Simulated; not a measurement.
## The perfect C wire along [111], 74 atoms a period, H-terminated

Wanted: the relaxed geometry and the bands of the C wire along [111], 74 atoms a period, H-terminated.

Calculated with an electronic-structure code; DFT PBE, plane waves, PAW; relaxation of a wire's period; PAW set soft_1, in the first sound run; inputs show where later runs differ.

**1. Set-up**

The cell holds 116 atoms: 74 C and 42 H. Cell: a = 16.202 Å, b = 17.657 Å, c = 6.183 Å, α = 90.0°, β = 90.0°, γ = 90.0°. Vacuum lies along a and b. The structure's axis is c.

**2. Relaxation of atoms and period**

Band widths follow the bond lengths, so the wire is relaxed first. The atoms and the third cell vector are free; the box across stays fixed as vacuum. A Fermi-Dirac smearing is set since the result may be a metal. The pressure printed is a third of the stress's trace over the whole box, vacuum included; only the stress along the axis is relaxed.

Input file input.yaml:

```yaml
crystal:
  lattice:
    - [16.202, 0.0, 0.0]
    - [0.0, 17.657, 0.0]
    - [0.0, 0.0, 6.183421383]
  atoms:
    - { symbol: C, position: [0.266292814, 0.376174646, 0.0] }
    - { symbol: C, position: [0.422098962, 0.376174646, 0.0] }
    - { symbol: C, position: [0.500002036, 0.25236145, 0.0] }
    - { symbol: C, position: [0.500002036, 0.499987842, 0.0] }
    - { symbol: C, position: [0.57790511, 0.376174646, 0.0] }
    - { symbol: C, position: [0.655808184, 0.499987842, 0.0] }
    - { symbol: C, position: [0.733711258, 0.376174646, 0.0] }
    - { symbol: C, position: [0.266292814, 0.376174646, 0.25] }
    - { symbol: C, position: [0.266292814, 0.623801037, 0.25] }
    - { symbol: C, position: [0.344195888, 0.499987842, 0.25] }
    - { symbol: C, position: [0.422098962, 0.376174646, 0.25] }
    - { symbol: C, position: [0.422098962, 0.623801037, 0.25] }
    - { symbol: C, position: [0.500002036, 0.25236145, 0.25] }
    - { symbol: C, position: [0.500002036, 0.747614233, 0.25] }
    - { symbol: C, position: [0.500002036, 0.499987842, 0.25] }
    - { symbol: C, position: [0.57790511, 0.376174646, 0.25] }
    - { symbol: C, position: [0.57790511, 0.623801037, 0.25] }
    - { symbol: C, position: [0.655808184, 0.499987842, 0.25] }
    - { symbol: C, position: [0.733711258, 0.376174646, 0.25] }
    - { symbol: C, position: [0.733711258, 0.623801037, 0.25] }
    - { symbol: H, position: [0.209850636, 0.488618405, 0.272956835] }
    - { symbol: H, position: [0.344195888, 0.275100323, 0.272956835] }
    - { symbol: H, position: [0.365656784, 0.736244797, 0.272956835] }
    - { symbol: H, position: [0.634347288, 0.736244797, 0.272956835] }
    - { symbol: H, position: [0.655808184, 0.275100323, 0.272956835] }
    - { symbol: H, position: [0.790153436, 0.488618405, 0.272956835] }
    - { symbol: H, position: [0.209850636, 0.346273017, 0.310376499] }
    - { symbol: H, position: [0.209850636, 0.593899408, 0.310376499] }
    - { symbol: H, position: [0.266292814, 0.683604295, 0.310376499] }
    - { symbol: H, position: [0.443559858, 0.222459821, 0.310376499] }
[... 80 atom lines left out ...]
    - { symbol: C, position: [0.266292814, 0.623801037, 0.0] }
    - { symbol: C, position: [0.344195888, 0.499987842, 0.0] }
    - { symbol: C, position: [0.422098962, 0.623801037, 0.0] }
    - { symbol: C, position: [0.500002036, 0.747614233, 0.0] }
    - { symbol: C, position: [0.57790511, 0.623801037, 0.0] }
    - { symbol: C, position: [0.733711258, 0.623801037, 0.0] }
kpoints:
  mp_grid: { grid: [1, 1, 13] }
scf:
  occupations: { method: fermi_dirac, width: 0.05 }
hamiltonian:
  xc: pbe
  pseudopotentials: { kind: paw, paw: { folder: soft_1 } }
relax:
  cell: { fix: [a, b, alpha, beta, gamma] }
  max_steps: 45
  f_tol: 0.03
```

On the command line:

```console
dft run input.yaml --threads 16 --pin off --max-ram 61440MiB --backend cuda --events-out ev --progress --plain --runs-dir out --max-vram 78GiB
```

Numbers of over 12 decimals in the logs are rounded to 6 here.

The log of the run:

```text
Engine: dft, aarch64-unknown-linux-gnu
Pseudopotentials: kind: paw
Pseudopotential: C, paw, valence charge 4, recommended cutoff 420 eV (normal), soft_1/C.paw
Pseudopotential: H, paw, valence charge 1, recommended cutoff 420 eV (normal), soft_1/H.paw
Functional definition: PBE
  parameter kappa = 0.804
  parameter beta = 0.066725
  exchange = pbe_x(kappa = kappa, mu = beta*pi^2/3)
  correlation = pbe_c(beta = beta)
[...]
Crystal: 116 atoms, lattice volume = 1768.945 Å³
Basis set: ecut = 420 eV, 34561 PW (Γ), exchange–correlation on 240×240×90 points (8 copies of the dense FFT grid, shifted against one another)
Bands: 285, of which v1, the nominal top of the filled ones, is band 169 counted from 1 (168 counted from 0)
Symmetry: 4 space group operations
Space group: P2/m (ITA 10), of the structure as read, at distance tolerance 1.2e-4 Å
k-points: 7 of 13
Non-local potential: C, projectors of the file, l = 0: 2, l = 1: 2, l = 2: 1
Non-local potential: H, projectors of the file, l = 0: 2, l = 1: 1
PAW form: soft (Blöchl's): semilocal exchange-correlation on the pseudo side does not see the compensation charge
PAW one-centre angular grid: C, 110 points (default); XC on 64 Gauss nodes
PAW one-centre angular grid: H, 110 points (default); XC on 64 Gauss nodes
Initial density: superposition of atomic densities (neutral atoms: chi_scale 0, normalization atom)
Initial wavefunctions: pseudopotential atomic-orbital guess
[...]
Functional: x = pbe(κ = 0.804, μ = 0.219515), c = pbe(β = 0.066725)
SCF iter   1: F=—  HF=-19281.051238 eV  |F-HF|=—  |Δ(HF+E_count)|=         —  Δρ=8.42e-2  dr2=1.30e2  ethr=3.10e-3  ⟨swp⟩=7.1  Hψ=10211  notcnv=0  defer=507
preconditioner: auto → Resta (q_TF=auto, 2.071 Å⁻¹)  ε∞=1.9  [insulator: Δε(μ)=6.292 eV  Ē_g=17.091 eV  σ=0.050 eV  W_gap=1.00  n_scr=248 (ndim 8)  ℏωp=16.2 eV  f_vac=0.557  D(μ)=0.00/eV (n_scr^D=0)  ε∞_Penn≈1.9  vacuum switching on, ρ_ref=2.1e-2 e/Å³]
SCF iter   2: F=—  HF=-19241.672467 eV  |F-HF|=—  |Δ(HF+E_count)|=    3.94e1  Δρ=3.90e-2  dr2=1.84e1  ethr=3.10e-3  ⟨swp⟩=4.1  Hψ=4487  notcnv=0  defer=767
[...]
SCF iter  10: F=-19236.266778 eV  HF=-19236.266778 eV  |F-HF|=2.78e-9  |Δ(HF+E_count)|=   1.63e-8  Δρ=1.06e-6  dr2=1.48e-8  ethr=2.96e-11  ⟨swp⟩=4.4  Hψ=5507  notcnv=0
SCF 1 converged in 10 iterations: F = -19236.266778 eV  dr2 = 1.48e-8
  greatest PAW one-centre occupation: 0.650 electrons in one spin orbital (limit 2), on the C atom at site 19 (counted from 0), in its partial waves of l = 0
relax step   1: F+E_penalty+E_count = -19236.26677823 eV  Δ(F+E_penalty+E_count) = +0.000e0 eV  max|allowed force component| = 8.492e-1 eV/Å  Δτ_max = 0.0000 Å  P = -0.193 GPa  Ω = 1768.945 Å³  fix = [a, b, alpha, beta, gamma]  reactions: a -1.091, b -1.091 GPa; alpha -0.000 GPa/rad  (10 SCF iters, dr2 threshold 1.00e-7 eV, accepted)
[...]
Crystal: 116 atoms, lattice volume = 1799.684 Å³
Basis set: ecut = 420 eV, 35149 PW (Γ), exchange–correlation on 240×240×90 points (8 copies of the dense FFT grid, shifted against one another)
[...]
iter 1 solved again at ethr=3.49e-4 eV; its pass at ethr=3.10e-3 eV (dr2=1.18e0 eV) is discarded
SCF iter   1: F=—  HF=-19237.565051 eV  |F-HF|=—  |Δ(HF+E_count)|=         —  Δρ=1.10e-2  dr2=1.17e0  ethr=3.49e-4  ⟨swp⟩=8.4  Hψ=11070  notcnv=0  defer=4
preconditioner: auto → Resta (q_TF=auto, 2.065 Å⁻¹)  ε∞=2.1  [insulator: Δε(μ)=2.951 eV  Ē_g=15.188 eV  σ=0.050 eV  W_gap=1.00  n_scr=244 (ndim 8)  ℏωp=16.1 eV  f_vac=0.602  D(μ)=0.00/eV (n_scr^D=0)  ε∞_Penn≈2.1  vacuum switching on, ρ_ref=1.7e-2 e/Å³]
SCF iter   2: F=—  HF=-19237.361695 eV  |F-HF|=—  |Δ(HF+E_count)|=   2.03e-1  Δρ=5.04e-3  dr2=1.80e-1  ethr=3.47e-4  ⟨swp⟩=3.1  Hψ=3455  notcnv=0  defer=432
[...]
SCF iter   6: F=-19237.362550 eV  HF=-19237.362547 eV  |F-HF|=2.98e-6  |Δ(HF+E_count)|=   2.20e-5  Δρ=1.95e-5  dr2=6.69e-6  ethr=3.43e-9  ⟨swp⟩=3.1  Hψ=6943  notcnv=0
SCF 2 converged in 6 iterations: F = -19237.362550 eV  dr2 = 6.69e-6
  greatest PAW one-centre occupation: 0.653 electrons in one spin orbital (limit 2), on the C atom at site 19 (counted from 0), in its partial waves of l = 0
relax step   2: F+E_penalty+E_count = -19237.36254982 eV  Δ(F+E_penalty+E_count) = -1.096e0 eV  max|allowed force component| = 4.499e-1 eV/Å  Δτ_max = 0.1148 Å  P = -0.314 GPa  Ω = 1799.684 Å³  energy of the carried Pulay correction = -3.377e-2 eV  fix = [a, b, alpha, beta, gamma]  reactions: a +0.143, b +0.142 GPa; alpha -0.000 GPa/rad  (6 SCF iters, dr2 threshold 1.16e-5 eV, accepted)
[...]
relax step   3: F+E_penalty+E_count = -19237.50903487 eV  Δ(F+E_penalty+E_count) = -1.465e-1 eV  max|allowed force component| = 1.405e-1 eV/Å  Δτ_max = 0.0155 Å  P = -0.128 GPa  Ω = 1790.150 Å³  energy of the carried Pulay correction = -2.336e-2 eV  fix = [a, b, alpha, beta, gamma]  reactions: a -0.181, b -0.181 GPa; alpha -0.000 GPa/rad  (5 SCF iters, dr2 threshold 1.16e-5 eV, accepted)
[...]
relax step   4: F+E_penalty+E_count = -19237.51719976 eV  Δ(F+E_penalty+E_count) = -8.165e-3 eV  max|allowed force component| = 6.663e-2 eV/Å  Δτ_max = 0.0042 Å  P = -0.039 GPa  Ω = 1789.836 Å³  energy of the carried Pulay correction = -2.301e-2 eV  fix = [a, b, alpha, beta, gamma]  reactions: a -0.072, b -0.072 GPa; alpha -0.000 GPa/rad  (5 SCF iters, dr2 threshold 1.23e-6 eV, accepted)
[...]
relax step   5: F+E_penalty+E_count = -19237.51822203 eV  Δ(F+E_penalty+E_count) = -1.022e-3 eV  max|allowed force component| = 5.852e-3 eV/Å  Δτ_max = 0.0025 Å  P = -0.009 GPa  Ω = 1790.045 Å³  energy of the carried Pulay correction = -2.324e-2 eV  fix = [a, b, alpha, beta, gamma]  reactions: a -0.012, b -0.012 GPa; alpha -0.000 GPa/rad  (5 SCF iters, dr2 threshold 2.78e-7 eV, accepted)
[...]
relax step   6: F+E_penalty+E_count = -19237.54498831 eV  Δ(F+E_penalty+E_count) = -2.677e-2 eV  max|allowed force component| = 6.463e-3 eV/Å  Δτ_max = 0.0000 Å  P = +0.016 GPa  Ω = 1790.045 Å³  fix = [a, b, alpha, beta, gamma]  reactions: a +0.001, b +0.000 GPa; alpha -0.000 GPa/rad  stress off target by 4.83e-2 GPa on what of the cell is left free  SCF on the basis re-selected at this cell (its energy is not comparable with the rows above)  (6 SCF iters)
[...]
- { symbol: C, position: [0.656936, 0.583128, 0.581159] }
    - { symbol: C, position: [0.732945, 0.459303, 0.582350] }
    - { symbol: H, position: [0.210587, 0.569757, 0.612827] }
    - { symbol: H, position: [0.289446, 0.695089, 0.612827] }
    - { symbol: H, position: [0.421141, 0.235118, 0.612824] }
    - { symbol: H, position: [0.578859, 0.235118, 0.612824] }
    - { symbol: H, position: [0.710554, 0.695089, 0.612827] }
    - { symbol: H, position: [0.789413, 0.569757, 0.612827] }
    - { symbol: H, position: [0.210587, 0.430219, 0.637173] }
    - { symbol: H, position: [0.289446, 0.304887, 0.637173] }
    - { symbol: H, position: [0.421141, 0.764857, 0.637176] }
    - { symbol: H, position: [0.578859, 0.764857, 0.637176] }
    - { symbol: H, position: [0.710554, 0.304887, 0.637173] }
    - { symbol: H, position: [0.789413, 0.430219, 0.637173] }
    - { symbol: C, position: [0.267055, 0.540673, 0.667650] }
    - { symbol: C, position: [0.345129, 0.664758, 0.667651] }
    - { symbol: C, position: [0.343064, 0.416848, 0.668841] }
    - { symbol: C, position: [0.421926, 0.294533, 0.667649] }
    - { symbol: C, position: [0.421721, 0.541458, 0.665999] }
    - { symbol: C, position: [0.5, 0.417048, 0.665997] }
    - { symbol: C, position: [0.5, 0.666269, 0.668844] }
    - { symbol: C, position: [0.578074, 0.294533, 0.667649] }
    - { symbol: C, position: [0.578279, 0.541458, 0.665999] }
    - { symbol: C, position: [0.654871, 0.664758, 0.667651] }
    - { symbol: C, position: [0.656936, 0.416848, 0.668841] }
    - { symbol: C, position: [0.732945, 0.540673, 0.667650] }
    - { symbol: C, position: [0.266814, 0.542370, 0.912092] }
    - { symbol: C, position: [0.343407, 0.664100, 0.912093] }
    - { symbol: C, position: [0.342485, 0.416540, 0.918099] }
    - { symbol: C, position: [0.423408, 0.293493, 0.912090] }
    - { symbol: C, position: [0.421726, 0.541456, 0.916704] }
    - { symbol: C, position: [0.5, 0.417052, 0.916704] }
    - { symbol: C, position: [0.5, 0.666882, 0.918102] }
    - { symbol: C, position: [0.576592, 0.293493, 0.912090] }
    - { symbol: C, position: [0.578274, 0.541456, 0.916704] }
    - { symbol: C, position: [0.656593, 0.664100, 0.912093] }
    - { symbol: C, position: [0.657515, 0.416540, 0.918099] }
    - { symbol: C, position: [0.733186, 0.542370, 0.912092] }
    - { symbol: H, position: [0.208387, 0.402548, 0.953489] }
    - { symbol: H, position: [0.211190, 0.652991, 0.935330] }
    - { symbol: H, position: [0.262231, 0.316973, 0.953489] }
    - { symbol: H, position: [0.446156, 0.780441, 0.953492] }
    - { symbol: H, position: [0.5, 0.193981, 0.935329] }
    - { symbol: H, position: [0.553844, 0.780441, 0.953492] }
    - { symbol: H, position: [0.737769, 0.316973, 0.953489] }
    - { symbol: H, position: [0.791613, 0.402548, 0.953489] }
    - { symbol: H, position: [0.788810, 0.652991, 0.935330] }
    - { symbol: H, position: [0.209804, 0.514736, 0.966929] }
    - { symbol: H, position: [0.340983, 0.723221, 0.966933] }
    - { symbol: H, position: [0.368821, 0.262007, 0.966929] }
    - { symbol: H, position: [0.631179, 0.262007, 0.966929] }
    - { symbol: H, position: [0.659017, 0.723221, 0.966933] }
    - { symbol: H, position: [0.790196, 0.514736, 0.966929] }
    - { symbol: C, position: [0.266681, 0.623594, -0.00385099] }
    - { symbol: C, position: [0.342997, 0.499770, 0.000298695] }
    - { symbol: C, position: [0.421704, 0.624861, 0.000299998] }
    - { symbol: C, position: [0.5, 0.748508, 0.00988857] }
    - { symbol: C, position: [0.578296, 0.624861, 0.000299998] }
    - { symbol: C, position: [0.733319, 0.623594, -0.00385099] }
```

The job ended after 13 s (1 × NVIDIA GB200 with 16 threads of Arm Neoverse V2, shared host; peak memory 1.4 GiB; 59 s of CPU time).

Relaxation path:

```csv
step,energy less that of the first step (eV),largest force component (eV/Å),pressure (GPa),volume (Å³)
1,0.0000,0.8492,-0.19,1768.95
2,-1.0958,0.4499,-0.31,1799.68
3,-1.2423,0.1405,-0.13,1790.15
4,-1.2504,0.0666,-0.04,1789.84
5,-1.2514,0.0059,-0.01,1790.05
6,-1.2782,0.0065,0.02,1790.05
```

Forces are held to the 4 operations that the run works with; a distortion that breaks them can't arise in this run.

```csv
cell as run,before,after,change
c (Å),6.183,6.257,+1.2 %
```

The atoms that moved most (Å, along periodic axes as changes of fractional coordinates times the final cell, across vacuum about the mean position):

```csv
atom,dx,dy,dz,length
H28,-0.024,0.062,-0.087,0.109
H35,0.024,0.062,-0.087,0.109
H96,-0.024,-0.062,0.087,0.109
H103,0.024,-0.062,0.087,0.109
H99,0.042,0.052,0.087,0.109
H101,-0.042,0.052,0.087,0.109
H30,0.042,-0.052,-0.087,0.109
H32,-0.042,-0.052,-0.087,0.109
```

This step gave:

* cell length along the wire: 6.257 Å

The cell's length comes to 6.257 Å with spin left out.

(Continued in part 2 of 2.)

[Logs are printed without paths, hosts, clocks, repeated set-up lines and the standing remarks that a program may print on its own settings, such as how far it seeks lower states.]

[Hosts, paths, dates, database ids (printed as entryN), source tags and the programs' standing remarks are cut or masked in the printed files.]
